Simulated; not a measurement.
**Charge state −1 of C_N in GaN (F-43m)**

Aim: the structure, spin and electronic states of C_N in GaN (F-43m) with charge −1. The model is a cell of 54 host atoms with 1 N taken out and 1 C put in.

Program: an electronic-structure code. Level of theory: plane-wave PAW DFT, r2SCAN; relaxation of all atoms of a supercell at fixed charge in a uniform background; PAW set soft_1. Results are calculated unless marked as measured.

## 1. The starting structure

The cell holds 54 atoms: 27 Ga, 26 N and 1 C. Cell: a = 9.542 Å, b = 9.542 Å, c = 9.542 Å, α = 60.0°, β = 60.0°, γ = 60.0°. It derives from GaN (space group F-43m). Nearest the centre at fractional (0.417, 0.417, 0.417): C28 at 0.00 Å, Ga45 at 1.95 Å, Ga33 at 1.95 Å, Ga29 at 1.95 Å, Ga27 at 1.95 Å, N46 at 3.18 Å, N34 at 3.18 Å, N44 at 3.18 Å. The cell carries charge −1.

As a file:

```xyz
54
Lattice="0.0000 6.7473 6.7473 6.7473 0.0000 6.7473 6.7473 6.7473 0.0000" Properties=species:S:1:pos:R:3 pbc="T T T"
Ga    0.0000    0.0000    0.0000
N     1.1245    1.1245    1.1245
Ga    2.2491    2.2491    0.0000
N     3.3736    3.3736    1.1245
Ga    4.4982    4.4982    0.0000
N     5.6227    5.6227    1.1245
Ga    2.2491    0.0000    2.2491
N     3.3736    1.1245    3.3736
Ga    4.4982    2.2491    2.2491
N     5.6227    3.3736    3.3736
Ga    6.7473    4.4982    2.2491
N     7.8718    5.6227    3.3736
Ga    4.4982    0.0000    4.4982
N     5.6227    1.1245    5.6227
Ga    6.7473    2.2491    4.4982
N     7.8718    3.3736    5.6227
Ga    8.9964    4.4982    4.4982
N    10.1209    5.6227    5.6227
Ga    0.0000    2.2491    2.2491
N     1.1245    3.3736    3.3736
Ga    2.2491    4.4982    2.2491
N     3.3736    5.6227    3.3736
Ga    4.4982    6.7473    2.2491
N     5.6227    7.8718    3.3736
Ga    2.2491    2.2491    4.4982
N     3.3736    3.3736    5.6227
Ga    4.4982    4.4982    4.4982
C     5.6227    5.6227    5.6227
Ga    6.7473    6.7473    4.4982
N     7.8718    7.8718    5.6227
Ga    4.4982    2.2491    6.7473
N     5.6227    3.3736    7.8718
Ga    6.7473    4.4982    6.7473
N     7.8718    5.6227    7.8718
Ga    8.9964    6.7473    6.7473
N    10.1209    7.8718    7.8718
Ga    0.0000    4.4982    4.4982
N     1.1245    5.6227    5.6227
Ga    2.2491    6.7473    4.4982
N     3.3736    7.8718    5.6227
Ga    4.4982    8.9964    4.4982
N     5.6227   10.1209    5.6227
Ga    2.2491    4.4982    6.7473
N     3.3736    5.6227    7.8718
Ga    4.4982    6.7473    6.7473
N     5.6227    7.8718    7.8718
Ga    6.7473    8.9964    6.7473
N     7.8718   10.1209    7.8718
Ga    4.4982    4.4982    8.9964
N     5.6227    5.6227   10.1209
Ga    6.7473    6.7473    8.9964
N     7.8718    7.8718   10.1209
Ga    8.9964    8.9964    8.9964
N    10.1209   10.1209   10.1209
```

Screening for the image-charge correction: ε∞ = 6.00, ε0 = 10.56, computed on the host (DFPT, PBEsol, on the r2SCAN cell), and a cell off the functional's own equilibrium shifts the ionic part.

The cell's shortest repeat is 9.5 Å.

## 2. Geometry, r2SCAN

Each atom starts 0.05 Å or so off its site in a random direction: a symmetric start keeps its symmetry, and would miss off-centre moves and Jahn–Teller distortions. Forces are taken on a 2×2×2 shifted mesh. The cell holds 1 electron more than the neutral one, with a uniform background that keeps it neutral on the whole.

File qm1.relax/input.yaml:

```yaml
crystal:
  lattice:
    - [0.0, 2.24909694, 2.24909694]
    - [2.24909694, 0.0, 2.24909694]
    - [2.24909694, 2.24909694, 0.0]
  atoms:
    - { symbol: Ga, position: [0.0, 0.0, 0.0] }
    - { symbol: "N", position: [0.25, 0.25, 0.25] }
  supercell: [3, 3, 3]
  defects: [{ substitution: { at: 27, symbol: C } }]
total_charge: -1
basis:
  ecutwfc: 500
  xc_grid: 2
hamiltonian:
  xc: r2scan
  pseudopotentials: { kind: paw, paw: { folder: soft_1 } }
kpoints:
  mp_grid: { grid: [2, 2, 2], shift: [0.5, 0.5, 0.5] }
scf:
  occupations: { method: fixed }
  max_iter: 100
output:
  forces: true
  charged_corrections:
    epsilon: 6.0
    static_epsilon: 10.56
    defect_position: [0.416667, 0.416667, 0.416667]
relax:
  f_tol: 0.02
  max_steps: 60
  random_displacement: { amplitude: 0.05, seed: 6411 }
checkpoint:
  write: "../qm1.relax.run"
  compress: false
  write_wavefunctions: false
  write_every: 100000
```

Command:

```
> dft run input.yaml --threads 8 --pin off --max-ram 18841MiB --backend cpu --events-out ev --progress --plain --runs-dir out
```

Numbers of over 12 decimals in the logs are rounded to 6 here.

Output:

```text
[... repeated set-up lines and file paths are left out, and long positions are rounded to six places ...]
Engine: dft, aarch64-unknown-linux-gnu
Pseudopotentials: kind: paw
Pseudopotential: Ga, paw, valence charge 13, recommended cutoff 500 eV (meta_gga), soft_1/Ga.paw
Pseudopotential: N, paw, valence charge 5, recommended cutoff 500 eV (meta_gga), soft_1/N.paw
Pseudopotential: C, paw, valence charge 4, recommended cutoff 500 eV (meta_gga), soft_1/C.paw
Functional definition: r2SCAN
  parameter k0 = 0.174
  parameter k1 = 0.065
  parameter a1 = 4.9479
  exchange = r2scan_x(k0 = k0, k1 = k1, a1 = a1)
  correlation = r2scan_c
Crystal: 54 atoms, lattice volume = 614.353 Å³
Basis set: ecut = 500 eV, 15593 PW (Γ), exchange–correlation on 144×144×144 points (8 copies of the dense FFT grid, shifted against one another)
Bands: 297, of which v1, the nominal top of the filled ones, is band 243 counted from 1 (242 counted from 0)
Symmetry: 1 space group operations
k-points: 4 of 8 (time reversal used)
Non-local potential: Ga, projectors of the file, l = 0: 2, l = 1: 2, l = 2: 3, l = 3: 1
Non-local potential: N, projectors of the file, l = 0: 2, l = 1: 2, l = 2: 1
Non-local potential: C, projectors of the file, l = 0: 2, l = 1: 2, l = 2: 1
PAW form: soft (Blöchl's): semilocal exchange-correlation on the pseudo side does not see the compensation charge
PAW frozen core: Ga, regenerated for the run's functional (the file was generated under x = pbe(κ = 0.804, μ = 0.219515), c = pbe(β = 0.066725))
PAW frozen core: N, regenerated for the run's functional (the file was generated under x = pbe(κ = 0.804, μ = 0.219515), c = pbe(β = 0.066725))
PAW frozen core: C, regenerated for the run's functional (the file was generated under x = pbe(κ = 0.804, μ = 0.219515), c = pbe(β = 0.066725))
PAW one-centre angular grid: Ga, 590 points (default); XC on 160 Gauss nodes
PAW one-centre angular grid: N, 302 points (default); XC on 160 Gauss nodes
PAW one-centre angular grid: C, 302 points (default); XC on 219 of its mesh's 2255 points in the sphere
Initial density: superposition of atomic densities (chi_scale 0.1, normalization cell, long waves kept (reshape's long-wave potential 0.18 eV rms))
Initial wavefunctions: pseudopotential atomic-orbital guess
Functional: x = r2scan, c = r2scan; τ floored in thin density (d = 2e-4 eV/Å³)
SCF iter   1: F=—  HF=-112627.509158 eV  |F-HF|=—  |Δ(HF+E_count)|=         —  Δρ=1.11e-1  dr2=7.15e1  dr2_τ=8.08e0  ethr=3.10e-3  ⟨swp⟩=4.0  Hψ=3126  notcnv=0  defer=198
preconditioner: auto → Resta (q_TF=auto, 2.624 Å⁻¹)  ε∞=4.5  [insulator: Δε(μ)=3.312 eV  Ē_g=17.635 eV  n_scr=168 (ndim 8)  ℏωp=33.0 eV  f_vac=0.000  ε∞_Penn≈4.5]
SCF iter   2: F=—  HF=-112613.230845 eV  |F-HF|=—  |Δ(HF+E_count)|=    1.43e1  Δρ=5.00e-2  dr2=1.02e1  dr2_τ=9.97e-1  ethr=3.10e-3  ⟨swp⟩=3.0  Hψ=2294  notcnv=0  defer=205
SCF iter   3: F=—  HF=-112614.248251 eV  |F-HF|=—  |Δ(HF+E_count)|=    1.02e0  Δρ=1.74e-2  dr2=1.48e0  dr2_τ=1.01e-1  ethr=2.11e-3  ⟨swp⟩=2.0  Hψ=1333  notcnv=0  defer=202
SCF iter   4: F=—  HF=-112614.224408 eV  |F-HF|=—  |Δ(HF+E_count)|=   2.38e-2  Δρ=3.84e-3  dr2=8.43e-2  dr2_τ=1.38e-2  ethr=3.04e-4  ⟨swp⟩=2.5  Hψ=1917  notcnv=0  defer=203
SCF iter   5: F=—  HF=-112614.229832 eV  |F-HF|=—  |Δ(HF+E_count)|=   5.42e-3  Δρ=2.29e-3  dr2=1.63e-2  dr2_τ=5.73e-4  ethr=1.74e-5  ⟨swp⟩=2.0  Hψ=1963  notcnv=0  defer=208
SCF iter   6: F=—  HF=-112614.232842 eV  |F-HF|=—  |Δ(HF+E_count)|=   3.01e-3  Δρ=6.64e-4  dr2=3.32e-3  dr2_τ=2.31e-4  ethr=3.35e-6  ⟨swp⟩=2.0  Hψ=1975  notcnv=0  defer=208
SCF iter   7: F=—  HF=-112614.231959 eV  |F-HF|=—  |Δ(HF+E_count)|=   8.83e-4  Δρ=1.49e-4  dr2=1.41e-4  dr2_τ=5.50e-6  ethr=6.83e-7  ⟨swp⟩=2.0  Hψ=2056  notcnv=0  defer=208
SCF iter   8: F=—  HF=-112614.232040 eV  |F-HF|=—  |Δ(HF+E_count)|=   8.14e-5  Δρ=4.60e-5  dr2=1.01e-5  dr2_τ=8.86e-7  ethr=2.90e-8  ⟨swp⟩=2.0  Hψ=1967  notcnv=0  defer=208
SCF iter   9: F=-112614.232042 eV  HF=-112614.232047 eV  |F-HF|=4.44e-6  |Δ(HF+E_count)|=   6.64e-6  Δρ=2.73e-5  dr2=4.35e-6  dr2_τ=5.43e-7  ethr=2.06e-9  ⟨swp⟩=4.0  Hψ=3683  notcnv=0
SCF 1 converged in 9 iterations: F = -112614.232042 eV  dr2 = 4.35e-6
  greatest PAW one-centre occupation: 0.994 electrons in one spin orbital (limit 2), on the Ga atom at site 24 (counted from 0), in its partial waves of l = 2
relax step   1: F+E_penalty+E_count = -112614.23204232 eV  Δ(F+E_penalty+E_count) = +0.000e0 eV  max|allowed force component| = 1.627e0 eV/Å  Δτ_max = 0.0000 Å  (9 SCF iters, dr2 threshold 1.00e-5 eV, accepted)
[... the SCF cycles and remarks between the steps are left out from here to the last step ...]
relax step   2: F+E_penalty+E_count = -112615.13545125 eV  Δ(F+E_penalty+E_count) = -9.034e-1 eV  max|allowed force component| = 8.001e-1 eV/Å  Δτ_max = 0.0481 Å  (6 SCF iters, dr2 threshold 1.00e-4 eV, accepted)
relax step   3: F+E_penalty+E_count = -112615.46887043 eV  Δ(F+E_penalty+E_count) = -3.334e-1 eV  max|allowed force component| = 1.227e-2 eV/Å  Δτ_max = 0.0425 Å  (6 SCF iters, dr2 threshold 4.00e-5 eV, accepted)
iter 1 solved again at ethr=1.03e-9 eV; its pass at ethr=3.10e-3 eV (dr2=5.00e-6 eV) is discarded
SCF iter   1: F=—  HF=-112615.468875 eV  |F-HF|=—  |Δ(HF+E_count)|=         —  Δρ=3.11e-5  dr2=5.00e-6  dr2_τ=4.38e-7  ethr=1.03e-9  ⟨swp⟩=1.0  Hψ=2625  notcnv=0  defer=204
SCF iter   2: F=—  HF=-112615.468874 eV  |F-HF|=—  |Δ(HF+E_count)|=   6.82e-7  Δρ=1.47e-5  dr2=1.22e-6  dr2_τ=6.61e-8  ethr=1.03e-9  ⟨swp⟩=2.0  Hψ=1963  notcnv=0  defer=204
SCF iter   3: F=—  HF=-112615.468875 eV  |F-HF|=—  |Δ(HF+E_count)|=   5.70e-7  Δρ=9.70e-6  dr2=5.42e-7  dr2_τ=8.93e-9  ethr=2.52e-10  ⟨swp⟩=2.0  Hψ=1419  notcnv=0  defer=204
SCF iter   4: F=-112615.468875 eV  HF=-112615.468875 eV  |F-HF|=7.86e-10  |Δ(HF+E_count)|=   3.82e-7  Δρ=1.74e-6  dr2=1.67e-8  dr2_τ=2.57e-9  ethr=2.06e-11  ⟨swp⟩=2.0  Hψ=3468  notcnv=0
SCF 4 converged in 4 iterations: F = -112615.468875 eV  dr2 = 1.67e-8
relax step   4: F+E_penalty+E_count = -112615.46887505 eV  Δ(F+E_penalty+E_count) = -4.625e-6 eV  max|allowed force component| = 1.208e-2 eV/Å  Δτ_max = 0.0000 Å  (4 SCF iters, accepted)
NSCF: frozen V_eff on 4 k-points
the band table was solved once a step of the walk had ended and its energy, with any forces and stress, was formed, with the checks that follow a solve (4591 applications of the Hamiltonian). They found nothing against the state; [...]
iter 1 solved again at ethr=3.45e-12 eV; its pass at ethr=3.10e-3 eV (dr2=1.67e-8 eV) is discarded
SCF iter   1: F=—  HF=-112615.468875 eV  |F-HF|=—  |Δ(HF+E_count)|=         —  Δρ=1.74e-6  dr2=1.66e-8  dr2_τ=2.57e-9  ethr=3.45e-12  ⟨swp⟩=2.0  Hψ=4265  notcnv=0
SCF iter   2: F=-112615.468875 eV  HF=-112615.468875 eV  |F-HF|=2.74e-9  |Δ(HF+E_count)|=   3.61e-9  Δρ=7.84e-7  dr2=3.71e-9  dr2_τ=2.61e-10  ethr=3.42e-12  ⟨swp⟩=3.0  Hψ=3098  notcnv=0
SCF 5 converged in 2 iterations: F = -112615.468875 eV  dr2 = 3.71e-9
NSCF: frozen V_eff on 4 k-points
the band table was solved once a step of the walk had ended and its energy, with any forces and stress, was formed, with the checks that follow a solve (3598 applications of the Hamiltonian). They found nothing against the state; [...]
SCF converged after 2 iterations
Free energy (F): -112615.468875 eV
Harris-Foulkes:  -112615.468875 eV  (|F-HF|=2.74e-9)
Internal energy: -112615.468875 eV  (E = F + TS)
E sigma→0 (E₀):  -112615.468875 eV
Fermi energy:    9.815648 eV
--- Per-component energies (eV) ---
  E_band       = -395.990976
  E_kinetic    = 6470.563047
  E_local      = -38067.423914  (includes V_loc(G=0)·N_el)
  E_nonlocal   = -1446.063765
  E_hartree    = 24202.437195
  E_xc         = -3128.880923
  E_vxc        = -3780.002614  (∫ρ·V_xc dr)
  E_paw        = -57784.862645  (= ΣΔE_a)
  E_vpaw       = -12183.797281  (= ΣTr[D̂ρ^β])
  E_aug_tail   = 0.000474  (compensation charges beyond the density's cutoff)
  E_vtau       = 205.859035  (kinetic-family band-sum trace: ∫τ·v_τ [+ j·A + Jᵃ·Aᵃ] dr)
  E_ewald      = -42842.812121
  E_core_change = -18.426223  (= ΣΔE_core)
  E_smearing   = -0.000000  (= −TS)
  E_closure    = 0.000000  (closes the sum)
  E_deformation_potential = -18.107673  (in the stress; not in F)
  Σ components = -112615.468875   (vs F -112615.468875, Δ=0.00e0)
--- Forces (eV/Å), atoms counted from 1 ---
  atom   1  Ga     0.00004328    -0.00286979     0.00365283
  atom   2  N     -0.00430165    -0.00186054    -0.00201780
  [... 24 atoms left out ...]
  atom  27  Ga     0.01042246     0.00430356     0.00354085
  atom  28  C      0.00295676     0.00520272     0.00170956
  atom  29  Ga     0.00122918    -0.00664147     0.01202864
  atom  30  N     -0.00657290    -0.00850826    -0.00578026
  [... 2 atoms left out ...]
  atom  33  Ga    -0.00526502     0.00321572    -0.00603852
  atom  34  N     -0.00470792    -0.00428699     0.00305578
  [... 5 atoms left out ...]
  atom  40  N      0.00167168     0.00093995     0.00076019
  [... 3 atoms left out ...]
  atom  44  N      0.00014163    -0.00783837     0.00309643
  atom  45  Ga     0.00608400    -0.00242855    -0.00771813
  atom  46  N      0.00095242    -0.00656842    -0.00140652
  [... 8 atoms left out ...]
  max |Σ_I F_I| component: 4.19e-3 eV/Å
--- Charged-cell corrections in eV (Makov–Payne, q = -1.000 e, ε = 10.560) ---
  F (periodic)     = -112615.468875  (uncorrected; the corrections below are reported, never added to it)
  E_corr1          = +0.231646  (monopole, q²α_M/2εL)
  F Makov-Payne    = -112615.237229  (F + E_corr1; no measured alignment; for a localised charge, not one spread in a band: unchecked)
  no potential alignment in this run, which stands beside a crystal: run the host's input off dft write-host-input, and read the two finished runs by dft place-levels (neither reads a slab, a wire or a sheet, whose cell leaves a vacuum)
--- Band table (eV) ---
  k-point 0: bands = ["-7.2641", "-6.7933", "-6.6067", "-6.6049", [... 289 left out ...] "18.7739", "18.9387", "19.1144", "20.1037"]
  k-point 1: bands = ["-7.0841", "-6.9175", "-6.7784", "-6.6751", [... 289 left out ...] "18.5770", "18.6301", "19.1624", "19.2859"]
  [... further k-points left out ...]
--- Relaxed structure (4 steps of the walk, 4 accepted, 0 SCFs on fresh bases) ---
  F+E_penalty+E_count = -112615.46887505 eV   max|allowed force component| = 1.208e-2 eV/Å
  atoms:
    - { symbol: Ga, position: [0.000413, 0.000653, 0.000569] }
    - { symbol: N, position: [0.083663, 0.083938, 0.083843] }
    [... 24 atoms left out ...]
    - { symbol: Ga, position: [0.334848, 0.335038, 0.334861] }
    - { symbol: C, position: [0.416968, 0.417231, 0.417082] }
    - { symbol: Ga, position: [0.334739, 0.334965, 0.663614] }
    - { symbol: N, position: [0.416749, 0.416882, 0.752796] }
    [... 2 atoms left out ...]
    - { symbol: Ga, position: [0.334801, 0.663733, 0.334903] }
    - { symbol: N, position: [0.416730, 0.752808, 0.416902] }
    [... 5 atoms left out ...]
    - { symbol: N, position: [0.752636, 0.082030, 0.416852] }
    [... 3 atoms left out ...]
    - { symbol: N, position: [0.752643, 0.416890, 0.081990] }
    - { symbol: Ga, position: [0.663487, 0.335036, 0.334923] }
    - { symbol: N, position: [0.752690, 0.416893, 0.416880] }
    [... 8 atoms left out ...]
```

Run time: 1.7 min. Hardware: 8 threads of Arm Neoverse V2, shared host; peak memory 4.8 GiB; 13 min of CPU time.

Relaxation path:

| step | energy less that of the first step (eV) | largest force component (eV/Å) |
| --- | --- | --- |
| 1 | 0.0000 | 1.6274 |
| 2 | -0.9034 | 0.8001 |
| 3 | -1.2368 | 0.0123 |
| 4 | -1.2368 | 0.0121 |

The atoms that moved most (Å, from the sites as typed, ahead of the random displacement, the mean shift of all atoms taken out):

| atom | dx | dy | dz | length |
| --- | --- | --- | --- | --- |
| Ga27 | 0.016 | 0.016 | 0.016 | 0.027 |
| Ga29 | -0.016 | -0.016 | 0.015 | 0.027 |
| Ga45 | 0.016 | -0.016 | -0.015 | 0.027 |
| Ga33 | -0.015 | 0.016 | -0.015 | 0.027 |
| N46 | -0.003 | 0.015 | 0.014 | 0.021 |
| N16 | 0.014 | -0.015 | 0.004 | 0.021 |
| N30 | 0.014 | 0.015 | -0.003 | 0.021 |
| N32 | 0.004 | -0.014 | 0.014 | 0.021 |

The largest force component ends at 0.0121 eV/Å, within the tolerance of 0.02 eV/Å. The energy fell by 1.24 eV, counted from the randomly displaced start.

Neighbours of C28 at the end:

| atom | distance (Å) |
| --- | --- |
| Ga33 | 1.921 |
| Ga45 | 1.921 |
| Ga29 | 1.921 |
| Ga27 | 1.921 |
| N34 | 3.200 |
| N44 | 3.200 |
| N22 | 3.201 |
| N10 | 3.201 |
| N24 | 3.201 |
| N32 | 3.201 |
| N30 | 3.201 |
| N16 | 3.201 |
| N40 | 3.201 |
| N12 | 3.201 |
| N26 | 3.201 |
| N46 | 3.201 |

## 3. What came out

```yaml
charge: −1
total_moment: none, the run has no spin polarisation
energy_gained_in_the_first_finished_relaxation_of_this_state_as_set_up: 1.24 eV, from the randomly displaced start
largest_displacement_from_the_ideal_sites: 0.03 Å
neighbours_of_c28: Ga 1.92, Ga 1.92, Ga 1.92, Ga 1.92, N 3.20, N 3.20, N 3.20, N 3.20, N 3.20, N 3.20, N 3.20, N 3.20, N 3.20, N 3.20 Å
move_of_c28_off_its_site: 0.00 Å
```

What this shows: At charge −1 the cell relaxes by 1.24 eV from its start (a figure that depends in part on that start) in its first finished relaxation; after the last one (r2SCAN) atoms stand up to 0.03 Å from the ideal sites. The energy fell by 1.237 eV from the randomly displaced start; against the sites as typed, Ga27 ends farthest off, by 0.03 Å, once the mean shift is taken out. The character of the states at the filling edge was not obtained, because no run with that analysis finished for this charge. Limits: r2SCAN makes the gap too small and tends to spread out bound carriers.

[Logs are printed without paths, hosts, clocks, repeated set-up lines and the standing remarks that a program may print on its own settings, such as how far it seeks lower states.]

[Hosts, paths, dates, database ids (printed as entryN), source tags and the programs' standing remarks are cut or masked in the printed files.]

[A defect's name tells the site on which it was built; relaxed atoms can leave that site.]

[For some hosts the program warned that the k-mesh of the response run may be too coarse for force constants and the static dielectric constant; such warnings are not shown here.]
